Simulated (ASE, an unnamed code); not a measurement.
# Localised basis functions on hcp Mg, size series (150 atoms), part 2 of 2

Wanted: errors and times of a linear-scaling basis for hcp Mg, size series (150 atoms). A setting counts as converged where the r.m.s. difference of forces stays under 1 % of the r.m.s. force.

unnamed code; Kohn-Sham DFT, PBEsol, PAW (set soft_2), plane waves.

The cell: 150 Mg. The Brillouin zone is sampled at Γ only, in a cell whose shortest periodic width is 14 Å.

So far: The structure; Plane-wave single point; Local order.

### Step 3. Local order (continued)

Local excerpt of 13 atoms (numbers count through the whole input) about Mg84, which bears the longest force; x, y, z are measured from there.

```
 atom      x      y      z  distance (Å)  bonds      Fx      Fy  Fz (eV/Å)
 Mg84   0.00   0.00   0.00          0.00     12   0.412  -0.249     -0.076
 Mg85  -1.41   0.76   2.56          3.02     12  -0.276   0.263      0.209
 Mg54  -3.05  -0.11  -0.03          3.05     12  -0.240  -0.084      0.070
 Mg89  -1.49   0.82  -2.59          3.09     12   0.001   0.041     -0.241
 Mg90  -1.59   2.70   0.02          3.14     12   0.094  -0.012     -0.050
Mg119   1.63   0.79  -2.61          3.18     12   0.134   0.080     -0.074
 Mg79   0.08  -1.85   2.60          3.19     12   0.110  -0.419     -0.121
Mg120   1.73   2.72  -0.06          3.22     12  -0.032  -0.189      0.062
Mg114   3.23  -0.09  -0.02          3.23     12   0.054  -0.043     -0.013
 Mg48  -1.39  -2.96  -0.03          3.27     12  -0.306   0.210      0.049
 Mg83   0.12  -2.02  -2.66          3.34     12  -0.054   0.170      0.014
Mg115   1.80   0.79   2.72          3.36     12  -0.153   0.131     -0.363
 Mg78   1.72  -2.95  -0.06          3.42     12   0.016   0.388      0.129
```

The column of bonds counts only the pairs Mg-Mg within 3.73 Å; other neighbours, such as metal atoms beside each other in a compound, aren't counted, and periodic images can show an atom twice.

### Step 4. Support functions medium

With localised support functions most steps grow linearly with size, though the diagonalisation grows faster unless the density matrix is cut; this run measures error and cost at this size.

This step: Kohn-Sham DFT, PBEsol, PAW (set soft_2), localised support functions (medium) (unnamed code).

input.yaml reads:

```yaml
crystal:
  lattice:
    - [16.045, 0.0, 0.0]
    - [-8.0225, 13.89538, 0.0]
    - [0.0, 0.0, 15.633]
  atoms:
    [... the 150 atom lines of step 2 ...]
kpoints:
  mp_grid: { grid: [1, 1, 1] }
hamiltonian:
  xc: pbesol
scf:
  occupations: { method: cold, width: 0.15 }
  eigensolver: { kind: { support_functions: { accuracy: medium } } }
  max_iter: 150
output:
  forces: true
  eigenvalues: true
```

Run with:

```
$ dft run input.yaml --threads 8 --pin off --max-ram 15872MiB --backend cpu --events-out ev --progress --plain --runs-dir out
```

Numbers of over 12 decimals in the logs are rounded to 6 here.

Log:

```text
Warning: scf.eigensolver.kind.support_functions: disabling space-group detection — the functions' gradient is summed over unrotated k-points, so no spatial operation reduces the k-mesh or symmetrises the density; time reversal is kept, so that k and −k are solved as one point where they differ and the mesh holds both, and exact exchange and, on two spinor components, a DFT+U term hold to it where the run has them: [...]
settings of this run that can trade accuracy for cost: scf.eigensolver.kind.support_functions [...]
[...]
Crystal: 150 atoms, lattice volume = 3485.399 Å³
Basis set: ecut = 420 eV, 68201 PW (Γ), exchange–correlation on 216×216×216 points (8 copies of the dense FFT grid, shifted against one another)
Bands: 900, of which v1, the nominal top of the filled ones, is band 750 counted from 1 (749 counted from 0)
Symmetry: 1 space group operations
k-points: 1
[...]
SCF iter   1: F=—  HF=-286657.531644 eV  |F-HF|=—  |Δ(HF+E_count)|=         —  Δρ=6.66e-3  dr2=3.11e0  ethr=1.00e-1
[...]
SCF iter   9: F=—  HF=-286810.644041 eV  |F-HF|=—  |Δ(HF+E_count)|=   1.20e-2  S|Δr|=    0.00e0  Δρ=9.79e-6  dr2=4.61e-6  ethr=6.82e-9  κ⁻¹=3.3e-7(r=7)
SCF iter  10: F=-286810.651722 eV  HF=-286810.651722 eV  |F-HF|=4.61e-7  |Δ(HF+E_count)|=   7.68e-3  S|Δr|=    0.00e0  Δρ=9.10e-6  dr2=2.41e-6  ethr=3.07e-10
SCF 1 converged in 10 iterations: F = -286810.716314 eV  dr2 = 2.41e-6
[...]
SCF converged after 10 iterations
[...]
Free energy (F): -286810.716314 eV
[...]
Internal energy: -286810.667608 eV  (E = F + TS)
E sigma→0 (E₀):  -286810.700079 eV
Entropy (-TS):   -0.048707 eV (-0.325 meV/atom)
Fermi energy:    5.429047 eV
[...]
Σ components = -286810.716314   (vs F -286810.716314, Δ=0.00e0)
--- Forces (eV/Å), atoms counted from 1 ---
  atom   1  Mg     0.13210325     0.05480989    -0.28966373
  atom   2  Mg     0.08967501     0.13059090    -0.01007190
  atom   3  Mg     0.00719842     0.04752135    -0.10149658
  atom   4  Mg    -0.17838728     0.02681277    -0.19788542
[...]
atom 150  Mg    -0.01042365    -0.07713726     0.29130730
  max |Σ_I F_I| component: 1.27e-2 eV/Å
--- Band table (eV) ---
[...]
```

Run time: 2.3 min. Hardware: 8 threads of Arm Neoverse V1, shared host; peak memory 6 GiB; 18 min of CPU time.

The program notes that the band table was not solved further than the SCF left it and it switched symmetry off.

Keys that differ from the reference: support_functions.accuracy = "medium" and scf.max_iter = 150.

Forces differ from the reference by 0.28 meV/Å r.m.s., 0.19 % of their size, well within a tolerance of 1 %; the energy by -0.32 meV/atom. It took 2.3 min and 10 cycles; the reference's time can't be set against it, since the two runs asked for unlike analyses.

### Step 5. Cost against change

Each row is set against the plane-wave reference (Kohn-Sham DFT, PBEsol, PAW (set soft_2), plane waves; r.m.s. force component 0.149 eV/Å). Energies are set beside the reference only for runs with its functional, potentials and electron count. Times are for 8 threads of Arm Neoverse V1, shared host. The reference's time includes the DOS, the stress and grids, which some other runs skip.

```
                     run  Δ force, r.m.s. (meV/Å)  share of r.m.s. force (%)  Δ energy (meV/atom)  cycles     time  host memory (GiB)
               reference                        -                          -                    -      10     86 s                6.4
support functions medium                    0.276                      0.185               -0.323      10  2.3 min                6.0
```

### Step 6. Summary of results

* free energy per atom: -1912.0711 eV/atom
* density: 1.737 g/cm³
* pressure: -0.8948 GPa
* r.m.s. force component: 0.1488 eV/Å
* wall time of the 2 DFT runs: 3.7 min

**Reading.** Against plane waves at 420 eV, the forces differ by 0.28 meV/Å (0.19 %) with support functions medium. At 150 atoms the run with support functions medium takes roughly 1.6 times the time of plane waves (whose run also made extra analyses, so the like-for-like ratio is larger), in 10 SCF cycles against 10. Differences between support functions and plane waves include what basis error the plane-wave run still has.

Levels near the Fermi energy are neither full nor empty under the smearing, so no gap is quoted. Counting bonds as in the table, all Mg atoms have 12 bonded neighbours.

Caveats: The geometry was built by rule, was displaced at random and isn't relaxed at this level: its force components are 0.15 eV/Å r.m.s.

[Logs are printed without paths, hosts, clocks, repeated set-up lines and the standing remarks that a program may print on its own settings, such as how far it seeks lower states.]

[Hosts, paths, dates, database ids (printed as entryN), source tags and the programs' standing remarks are cut or masked in the printed files.]
